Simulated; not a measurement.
# PtS2/PtS2 (1T bilayer): band gap by G0W0 on PBE

Aim: the quasiparticle gap of PtS2/PtS2 (1T bilayer), starting from PBE.

Calculated with an electronic-structure code; PBE, then G0W0 on it, plane waves, PAW.

## Step 1: Starting point

The cell holds 6 atoms: 2 Pt and 4 S. Its edges and angles: a = 3.570 Å, b = 3.570 Å, c = 43.100 Å, α = 90.0°, β = 90.0°, γ = 120.0°. Regions: layer 1 (PtS2), 3 atoms (1 Pt and 2 S); layer 2 (PtS2), 3 atoms (1 Pt and 2 S). Vacuum lies along c.

The start is a generated structure, not a measured one. At the settings of the band run the largest force is still 0.08 eV/Å. Spin-orbit coupling is left out unless a step names it. The Coulomb interaction is cut off across the vacuum.

## Step 2: Relaxation

A relaxation at this level of theory: leftover forces would pass straight into the levels.

This step: DFT, PBE-D3(BJ), plane waves, PAW; PAW set soft_1.

input.yaml

```yaml
crystal:
  lattice:
    - [3.57, 0.0, 0.0]
    - [-1.785, 3.0917106915, 0.0]
    - [0.0, 0.0, 43.1]
  atoms:
    - { symbol: Pt, position: [0.0, 0.0, 0.4364269142] }
    - { symbol: S, position: [0.3333333333, 0.6666666667, 0.4651972158] }
    - { symbol: S, position: [0.6666666667, 0.3333333333, 0.4076566125] }
    - { symbol: Pt, position: [0.6666666667, 0.3333333333, 0.5635730858] }
    - { symbol: S, position: [0.0, 0.0, 0.5923433875] }
    - { symbol: S, position: [0.3333333333, 0.6666666667, 0.5348027842] }
  periodic: [true, true, false]
kpoints:
  mp_grid: { grid: [9, 9, 1] }
hamiltonian:
  xc: pbe
  dispersion: d3bj
  pseudopotentials: { kind: paw, paw: { folder: soft_1 } }
scf:
  occupations: { method: fermi_dirac, width: 0.02 }
relax:
  f_tol: 0.01
  max_steps: 100
  cell: {}
```

Launch:

```
$ dft run input.yaml --threads 4 --pin off --max-ram 17510MiB --backend cpu --events-out ev --progress --plain --runs-dir out
```

Numbers of over 12 decimals in the logs are rounded to 6 here.

The log of the run:

```text
Engine: dft, aarch64-unknown-linux-gnu
Pseudopotentials: kind: paw
Pseudopotential: Pt, paw, valence charge 18, recommended cutoff 420 eV (normal), soft_1/Pt.paw
Pseudopotential: S, paw, valence charge 6, recommended cutoff 420 eV (normal), soft_1/S.paw
Functional definition: PBE
  parameter kappa = 0.804
  parameter beta = 0.066725
  exchange = pbe_x(kappa = kappa, mu = beta*pi^2/3)
  correlation = pbe_c(beta = beta)
Crystal: 6 atoms, lattice volume = 475.712 Å³
Basis set: ecut = 420 eV, 9151 PW (Γ), exchange–correlation on 48×48×600 points (8 copies of the dense FFT grid, shifted against one another)
Bands: 36, of which v1, the nominal top of the filled ones, is band 30 counted from 1 (29 counted from 0)
Symmetry: 12 space group operations
Space group: P-3m1 (ITA 164), of the structure as read, at distance tolerance 7.8e-5 Å
k-points: 12 of 81
Non-local potential: Pt, projectors of the file, l = 0: 3, l = 1: 2, l = 2: 2, l = 3: 1
Non-local potential: S, projectors of the file, l = 0: 2, l = 1: 2, l = 2: 1
PAW form: soft (Blöchl's): semilocal exchange-correlation on the pseudo side does not see the compensation charge
PAW one-centre angular grid: Pt, 590 points (default); XC on 64 Gauss nodes
PAW one-centre angular grid: S, 110 points (default); XC on 64 Gauss nodes
Initial density: superposition of atomic densities (neutral atoms: chi_scale 0, normalization atom)
Initial wavefunctions: pseudopotential atomic-orbital guess
Functional: x = pbe(κ = 0.804, μ = 0.219515), c = pbe(β = 0.066725)
SCF iter   1: F=—  HF=-28664.220113 eV  |F-HF|=—  |Δ(HF+E_count)|=         —  Δρ=4.90e-2  dr2=1.40e1  ethr=3.10e-3  ⟨swp⟩=18.8  Hψ=3598  notcnv=0
preconditioner: auto → Resta (q_TF=auto, 1.932 Å⁻¹)  ε∞=2.8  [insulator: Δε(μ)=1.197 eV  Ē_g=8.385 eV  σ=0.020 eV  W_gap=1.00  n_scr=26 (ndim 8)  ℏωp=11.3 eV  f_vac=0.730  D(μ)=0.00/eV (n_scr^D=0)  ε∞_Penn≈2.8  vacuum switching on, ρ_ref=5.1e-3 e/Å³]
SCF iter   2: F=—  HF=-28662.756357 eV  |F-HF|=—  |Δ(HF+E_count)|=    1.46e0  Δρ=2.69e-2  dr2=6.03e0  ethr=3.10e-3  ⟨swp⟩=4.7  Hψ=1435  notcnv=0  defer=24
SCF iter   3: F=—  HF=-28661.614243 eV  |F-HF|=—  |Δ(HF+E_count)|=    1.14e0  Δρ=1.04e-2  dr2=1.82e-1  ethr=3.10e-3  ⟨swp⟩=4.2  Hψ=1085  notcnv=0  defer=20
SCF iter   4: F=—  HF=-28661.619518 eV  |F-HF|=—  |Δ(HF+E_count)|=   5.27e-3  Δρ=2.39e-3  dr2=3.52e-2  ethr=3.04e-4  ⟨swp⟩=3.1  Hψ=1068  notcnv=0  defer=22
SCF iter   5: F=—  HF=-28661.613697 eV  |F-HF|=—  |Δ(HF+E_count)|=   5.82e-3  Δρ=6.76e-4  dr2=1.09e-2  ethr=5.87e-5  ⟨swp⟩=4.1  Hψ=981  notcnv=0  defer=22
SCF iter   6: F=—  HF=-28661.612881 eV  |F-HF|=—  |Δ(HF+E_count)|=   8.16e-4  Δρ=3.22e-4  dr2=1.48e-3  ethr=1.82e-5  ⟨swp⟩=3.1  Hψ=744  notcnv=0  defer=22
SCF iter   7: F=—  HF=-28661.612972 eV  |F-HF|=—  |Δ(HF+E_count)|=   9.13e-5  Δρ=1.69e-4  dr2=3.27e-4  ethr=2.47e-6  ⟨swp⟩=2.8  Hψ=805  notcnv=0  defer=22
SCF iter   8: F=—  HF=-28661.612955 eV  |F-HF|=—  |Δ(HF+E_count)|=   1.71e-5  Δρ=3.30e-5  dr2=6.53e-6  ethr=5.45e-7  ⟨swp⟩=3.4  Hψ=849  notcnv=0  defer=22
SCF iter   9: F=—  HF=-28661.612811 eV  |F-HF|=—  |Δ(HF+E_count)|=   1.44e-4  Δρ=1.26e-5  dr2=8.76e-7  ethr=1.09e-8  ⟨swp⟩=3.2  Hψ=1014  notcnv=0  defer=22
SCF iter  10: F=-28661.612812 eV  HF=-28661.612812 eV  |F-HF|=1.98e-8  |Δ(HF+E_count)|=   3.46e-7  Δρ=2.49e-6  dr2=3.86e-8  ethr=1.67e-10  ⟨swp⟩=5.4  Hψ=2686  notcnv=0
SCF 1 converged in 10 iterations: F = -28661.612812 eV  dr2 = 3.86e-8
  greatest PAW one-centre occupation: 1.000 electrons in one spin orbital (limit 2), on the Pt atom at site 3 (counted from 0), in its partial waves of l = 0
relax step   1: F+E_penalty+E_count = -28661.61281168 eV  Δ(F+E_penalty+E_count) = +0.000e0 eV  max|allowed force component| = 5.750e-1 eV/Å  Δτ_max = 0.0000 Å  P = -2.468 N/m  Ω = 475.712 Å³  fix = [c, alpha, beta]  reactions: c +0.000 N/m  (10 SCF iters, dr2 threshold 1.00e-7 eV, accepted)
[...]
relax step   2: F+E_penalty+E_count = -28661.69837683 eV  Δ(F+E_penalty+E_count) = -8.557e-2 eV  max|allowed force component| = 1.702e-1 eV/Å  Δτ_max = 0.1908 Å  P = -0.190 N/m  Ω = 473.751 Å³  energy of the carried Pulay correction = +1.251e-4 eV  fix = [c, alpha, beta]  reactions: c -0.000 N/m  (9 SCF iters, dr2 threshold 6.00e-7 eV, accepted)
[...]
relax step   3: F+E_penalty+E_count = -28661.70779383 eV  Δ(F+E_penalty+E_count) = -9.417e-3 eV  max|allowed force component| = 9.556e-2 eV/Å  Δτ_max = 0.0897 Å  P = -1.456 N/m  Ω = 472.346 Å³  energy of the carried Pulay correction = +2.150e-4 eV  fix = [c, alpha, beta]  reactions: c -0.000 N/m  (8 SCF iters, dr2 threshold 6.00e-7 eV, accepted)
[...]
relax step   4: F+E_penalty+E_count = -28661.71099903 eV  Δ(F+E_penalty+E_count) = -3.205e-3 eV  max|allowed force component| = 2.148e-2 eV/Å  Δτ_max = 0.0089 Å  P = -0.688 N/m  Ω = 470.633 Å³  energy of the carried Pulay correction = +3.250e-4 eV  fix = [c, alpha, beta]  reactions: c -0.000 N/m  (7 SCF iters, dr2 threshold 6.00e-7 eV, accepted)
[...]
relax step   5: F+E_penalty+E_count = -28661.71227641 eV  Δ(F+E_penalty+E_count) = -1.277e-3 eV  max|allowed force component| = 2.311e-3 eV/Å  Δτ_max = 0.0106 Å  P = -0.014 N/m  Ω = 468.220 Å³  energy of the carried Pulay correction = +4.807e-4 eV  fix = [c, alpha, beta]  reactions: c -0.000 N/m  (7 SCF iters, dr2 threshold 3.67e-7 eV, accepted)
[...]
relax step   6: F+E_penalty+E_count = -28661.71178057 eV  Δ(F+E_penalty+E_count) = +4.958e-4 eV  max|allowed force component| = 2.185e-3 eV/Å  Δτ_max = 0.0000 Å  P = -0.013 N/m  Ω = 468.220 Å³  fix = [c, alpha, beta]  reactions: c -0.000 N/m  stress off target by 1.34e-2 N/m on what of the cell is left free  SCF on the basis re-selected at this cell (its energy is not comparable with the rows above)  (8 SCF iters)
basis re-selected at this cell: Δ(F+E_penalty+E_count) = +4.958e-4 eV, ΔP = +0.001 N/m vs the last step (what re-selecting the basis moved, of the pressure what is left beyond the Pulay correction that the steps carried, after the strain that the cell walked since its last selection, with what the two solves' SCF thresholds leave and, on support functions, any second-order correction that the steps lacked; it is no m [...]
SCF converged after 8 iterations
Free energy (F): -28661.711781 eV
Harris-Foulkes:  -28661.711781 eV  (|F-HF|=1.46e-10)
Internal energy: -28661.711781 eV  (E = F + TS)
E sigma→0 (E₀):  -28661.711781 eV
Fermi energy:    -5.344925 eV
--- Per-component energies (eV) ---
  E_band       = -1616.089848
  E_kinetic    = 1611.231865
  E_local      = -222362.048574  (includes V_loc(G=0)·N_el)
  E_nonlocal   = 543.751296
  E_hartree    = 110067.741001
  E_xc         = -818.825827
  E_vxc        = -871.676072  (∫ρ·V_xc dr)
  E_paw        = -21400.812050  (= ΣΔE_a)
  E_vpaw       = -672.831809  (= ΣTr[D̂ρ^β])
  E_aug_tail   = 0.002232  (compensation charges beyond the density's cutoff)
  E_ewald      = 103699.126789
  E_disp       = -1.878513  (pairwise vdW)
  E_smearing   = -0.000000  (= −TS)
  E_closure    = 0.000000  (closes the sum)
  Σ components = -28661.711781   (vs F -28661.711781, Δ=0.00e0)
--- Forces (eV/Å), atoms counted from 1 ---
  atom   1  Pt    -0.00000000    -0.00000000     0.00029236
  atom   2  S     -0.00000000    -0.00000000    -0.00218470
  atom   3  S      0.00000000     0.00000000    -0.00049552
  atom   4  Pt     0.00000000     0.00000000    -0.00029236
  atom   5  S     -0.00000000    -0.00000000     0.00049552
  atom   6  S      0.00000000     0.00000000     0.00218470
  max |Σ_I F_I| component: 2.02e-17 eV/Å
--- 2D stress c σ (N/m, compression-positive) ---
       -0.013350      -0.000000      -0.000000
       -0.000000      -0.013350      -0.000000
       -0.000000      -0.000000      -0.000000
  P = ½ c Tr σ = -0.0134 N/m
--- Relaxed structure (5 steps of the walk, 5 accepted, 1 SCFs on fresh bases) ---
  F+E_penalty+E_count = -28661.71178057 eV   max|allowed force component| = 2.185e-3 eV/Å   (the final SCF, on the basis selected at the relaxed cell)
  cell:  # Å, volume = 468.2198 Å³
    - [3.541775, 0, 0]
    - [-1.770887, 3.067267, 0]
    - [0, 0, 43.1]
  atoms:
    - { symbol: Pt, position: [0, 0, 0.430784] }
    - { symbol: S, position: [0.333333, 0.666667, 0.459516] }
    - { symbol: S, position: [0.666667, 0.333333, 0.401971] }
    - { symbol: Pt, position: [0.666667, 0.333333, 0.569216] }
    - { symbol: S, position: [0, 0, 0.598029] }
    - { symbol: S, position: [0.333333, 0.666667, 0.540484] }
```

Elapsed: 19 s, on 4 threads of Arm Neoverse V2, shared host; peak memory 0.83 GiB; 71 s of CPU time.

The steps of the relaxation:

| step | energy less that of the first step (eV) | largest force component (eV/Å) | volume (Å³) |
| --- | --- | --- | --- |
| 1 | 0.0000 | 0.5750 | 475.71 |
| 2 | -0.0856 | 0.1702 | 473.75 |
| 3 | -0.0950 | 0.0956 | 472.35 |
| 4 | -0.0982 | 0.0215 | 470.63 |
| 5 | -0.0995 | 0.0023 | 468.22 |
| 6* | -0.0990 | 0.0022 | 468.22 |

Relaxation steps marked * repeat the geometry before them on a plane-wave basis chosen anew for their cell, so energy and pressure can jump there.

Forces are held to the 12 operations that the run works with; a distortion that breaks them can't arise in this run.

| cell as run | before | after | change |
| --- | --- | --- | --- |
| a (Å) | 3.570 | 3.542 | -0.8 % |
| b (Å) | 3.570 | 3.542 | -0.8 % |

The atoms that moved most (Å, along periodic axes as changes of fractional coordinates times the final cell, across vacuum about the mean position):

| atom | dx | dy | dz | length |
| --- | --- | --- | --- | --- |
| S5 | 0.000 | 0.000 | 0.245 | 0.245 |
| S3 | 0.000 | 0.000 | -0.245 | 0.245 |
| S6 | 0.000 | 0.000 | 0.245 | 0.245 |
| S2 | 0.000 | 0.000 | -0.245 | 0.245 |
| Pt1 | 0.000 | 0.000 | -0.243 | 0.243 |
| Pt4 | 0.000 | 0.000 | 0.243 | 0.243 |

The relaxed structure:

```xyz
6
Lattice="3.5418 0.0000 0.0000 -1.7709 3.0673 0.0000 0.0000 0.0000 43.1000" Properties=species:S:1:pos:R:3
Pt    0.0000    0.0000   18.5668
S     0.0000    2.0448   19.8052
S     1.7709    1.0224   17.3250
Pt    1.7709    1.0224   24.5332
S     0.0000    0.0000   25.7750
S     0.0000    2.0448   23.2948
```

## Step 3: The PBE band structure

The cheap functional maps the bands first; the places of the edges decide which points the dearer methods must see.

This step: DFT, PBE, plane waves, PAW; PAW set soft_1.

The cell differs from the one that the last finished run ended in (c 43.100 → 40.100 Å).

input.yaml

```yaml
crystal:
  lattice:
    - [3.5417747364, 0.0, 0.0]
    - [-1.7708873682, 3.0672668962, 0.0]
    - [0.0, 0.0, 40.1]
  atoms:
    - { symbol: Pt, position: [0.0, 0.0, 0.4256054526] }
    - { symbol: S, position: [0.3333333333, 0.6666666667, 0.4564877211] }
    - { symbol: S, position: [0.6666666667, 0.3333333333, 0.3946375626] }
    - { symbol: Pt, position: [0.6666666667, 0.3333333333, 0.5743945474] }
    - { symbol: S, position: [0.0, 0.0, 0.6053624374] }
    - { symbol: S, position: [0.3333333333, 0.6666666667, 0.5435122789] }
  periodic: [true, true, false]
kpoints:
  mp_grid: { grid: [6, 6, 1] }
  band_path:
    path:
      - [0, 0, 0]
      - [0.5, 0, 0]
      - [0.3333333333333, 0.3333333333333, 0]
      - [0, 0, 0]
    npoints: 10
hamiltonian:
  xc: pbe
  pseudopotentials: { kind: paw, paw: { folder: soft_1 } }
scf:
  occupations: { method: fermi_dirac, width: 0.02 }
  n_extra_bands: 6
output:
  eigenvalues: true
  forces: true
  stress: true
  write_density: true
  write_potential: true
  elf: true
  volumetric_format: npy
```

The log of the run:

```text
[...]
Crystal: 6 atoms, lattice volume = 435.629 Å³
Basis set: ecut = 420 eV, 8445 PW (Γ), exchange–correlation on 48×48×540 points (8 copies of the dense FFT grid, shifted against one another)
Bands: 36, of which v1, the nominal top of the filled ones, is band 30 counted from 1 (29 counted from 0)
Symmetry: 12 space group operations
[...]
k-points: 7 of 36
[...]
SCF iter   1: F=—  HF=-28662.489962 eV  |F-HF|=—  |Δ(HF+E_count)|=         —  Δρ=5.14e-2  dr2=1.40e1  ethr=3.10e-3  ⟨swp⟩=18.1  Hψ=2047  notcnv=0
[...]
SCF iter  11: F=-28659.833868 eV  HF=-28659.833868 eV  |F-HF|=9.83e-9  |Δ(HF+E_count)|=   1.11e-8  Δρ=1.08e-6  dr2=1.38e-8  ethr=1.67e-10  ⟨swp⟩=30.4  Hψ=3053  notcnv=0
SCF 1 converged in 11 iterations: F = -28659.833868 eV  dr2 = 1.38e-8
[...]
NSCF: frozen V_eff on 31 k-points
SCF converged after 11 iterations
Free energy (F): -28659.833868 eV
[...]
Internal energy: -28659.833868 eV  (E = F + TS)
E sigma→0 (E₀):  -28659.833868 eV
Fermi energy:    -5.205673 eV
[...]
--- Forces (eV/Å), atoms counted from 1 ---
  atom   1  Pt     0.00000000    -0.00000000    -0.06156059
  atom   2  S      0.00000000     0.00000000    -0.02720561
  atom   3  S      0.00000000     0.00000000    -0.07521654
  atom   4  Pt     0.00000000     0.00000000     0.06156059
  atom   5  S      0.00000000    -0.00000000     0.07521654
  atom   6  S      0.00000000     0.00000000     0.02720561
  max |Σ_I F_I| component: 1.39e-17 eV/Å
--- 2D stress c σ (N/m, compression-positive) ---
        2.896201      -0.000000       0.000000
        0.000000       2.896201       0.000000
        0.000000       0.000000       0.000000
  P = ½ c Tr σ = 2.8962 N/m
--- Band table (eV; the first three rows and the last of 7) ---
  k-point 0: bands = [... 26 lower, -6.6283, -6.5803, -6.5803, -6.5316, -3.1539, -3.1539, -3.0694, -3.0694, ... 2 higher]
  k-point 1: bands = [... 26 lower, -6.5129, -6.4970, -6.4386, -6.0383, -4.3626, -4.1917, -3.4926, -3.4075, ... 2 higher]
  k-point 2: bands = [... 26 lower, -7.1937, -7.1580, -6.9473, -6.6044, -4.3133, -3.9474, -3.5401, -3.4416, ... 2 higher]
  k-point 6: bands = [... 26 lower, -7.2480, -7.0544, -7.0544, -6.8501, -4.2913, -4.1903, -4.1903, -4.0466, ... 2 higher]
```

The job ended after 5.6 s (4 threads; peak memory 0.78 GiB; 22 s of CPU time).

In the SCF lines HF is the Harris–Foulkes energy and dr2 the Hartree energy of the density residual, in eV; the loop may stop once dr2 is under the threshold and the program's other checks hold. Hψ counts applications of the Hamiltonian.

This step gave:

```
filled bands                    : 30
gap                             : 1.340 eV
valence top at                  : k = (0.100, 0.100, 0.000)
conduction bottom at            : k = (0.250, 0.000, 0.000)
least direct gap                : 1.493 eV
cell height                     : 40.1 Å
thickness between outer atoms   : 8.450 Å
ionisation potential (top face) : 6.023 eV
electron affinity (top face)    : 4.683 eV
```

The gap is indirect, with the least direct gap 0.15 eV higher.

Electronic bands along the path, in eV, zero at the top of the highest nominally filled band:

| point | band 27 | band 28 | band 29 | band 30 | band 31 | band 32 | band 33 | band 34 |
| --- | --- | --- | --- | --- | --- | --- | --- | --- |
| Γ | -0.61 | -0.56 | -0.56 | -0.51 | 2.87 | 2.87 | 2.95 | 2.95 |
| halfway | -0.69 | -0.68 | -0.61 | -0.21 | 1.34 | 1.68 | 2.43 | 2.52 |
| M | -2.11 | -1.98 | -1.87 | -1.56 | 2.45 | 2.63 | 2.67 | 2.74 |
| halfway | -1.60 | -1.32 | -1.13 | -0.97 | 1.90 | 2.05 | 2.27 | 2.43 |
| K | -1.23 | -1.03 | -1.03 | -0.83 | 1.73 | 1.83 | 1.83 | 1.98 |
| halfway | -0.94 | -0.71 | -0.44 | -0.13 | 1.67 | 1.75 | 1.87 | 2.05 |
| Γ | -0.61 | -0.56 | -0.56 | -0.51 | 2.87 | 2.87 | 2.95 | 2.95 |

Electrostatic potential energy in the ca plane at fractional y = 0.000, with atoms of Pt and S within 0.2 Å of it. With pseudopotentials it is smooth inside the atoms' cores, unlike the true potential.

Values in eV, 5 rows by 16 columns, each cell a mean:
```
  0   0   0   0   0   0  -1  -7 -45 -31  -2  -1  -1  -2  -4 -29
  0   0   0   0   0   0  -1  -6 -12  -9  -4  -1  -2  -5  -8  -8
  0   0   0   0   0   0  -2  -8  -5  -6  -6  -1  -2  -8 -13  -7
  0   0   0   0   0   0  -1  -5 -21 -13  -3  -1  -1  -4  -6 -12
  0   0   0   0   0   0  -1  -8 -49 -36  -3  -1  -1  -2  -4 -34
```
Columns run along c (16.0 Å, from fractional 0.21 to 0.61 of the cell; values clipped at the 3rd and 97th percentile), rows up along a (3.5 Å). Atoms in or near the plane, at fractional coordinates: Pt at (0.43, 0.00), S at (0.61, 0.00).

ELF in the ca plane at fractional y = 0.000, with atoms of Pt and S within 0.2 Å of it. It is the smooth field of the valence electrons, not physical close to the nuclei.

Ten even steps from '0' (0.00) to '9' (0.79), each cell a mean:
```
00000000000000000001246777532000000000013783
00000000000000000012334665332100000112112699
00000000000000001345654333566530013566432368
00000000000000013678875224688851026888743333
00000000000000014688875224688862026899743432
00000000000000012467774323677641015777633345
00000000000000000123443454344310001333322489
00000000000000000001235676432100000000013797
00000000000000000001357777642000000000003760
```
Columns run along c (16.0 Å, from fractional 0.21 to 0.61 of the cell), rows up along a (3.5 Å). Atoms in or near the plane, at fractional coordinates: Pt at (0.43, 0.00), S at (0.61, 0.00).

[end of part 1 of 2]

[Paths, hosts, dates, memory and timing lines, banners, echoed tables and standing remarks are left out of the program output.]

[Logs are printed without paths, hosts, clocks, repeated set-up lines and the standing remarks that a program may print on its own settings, such as how far it seeks lower states.]

[Runs of the session that timed out or met a known fault of the program may be left out.]

[Cells called generated may have been cut or substituted from an entry of the Crystallography Open Database or the Materials Project.]

[Hosts, paths, dates, database ids (printed as entryN), source tags and the programs' standing remarks are cut or masked in the printed files.]
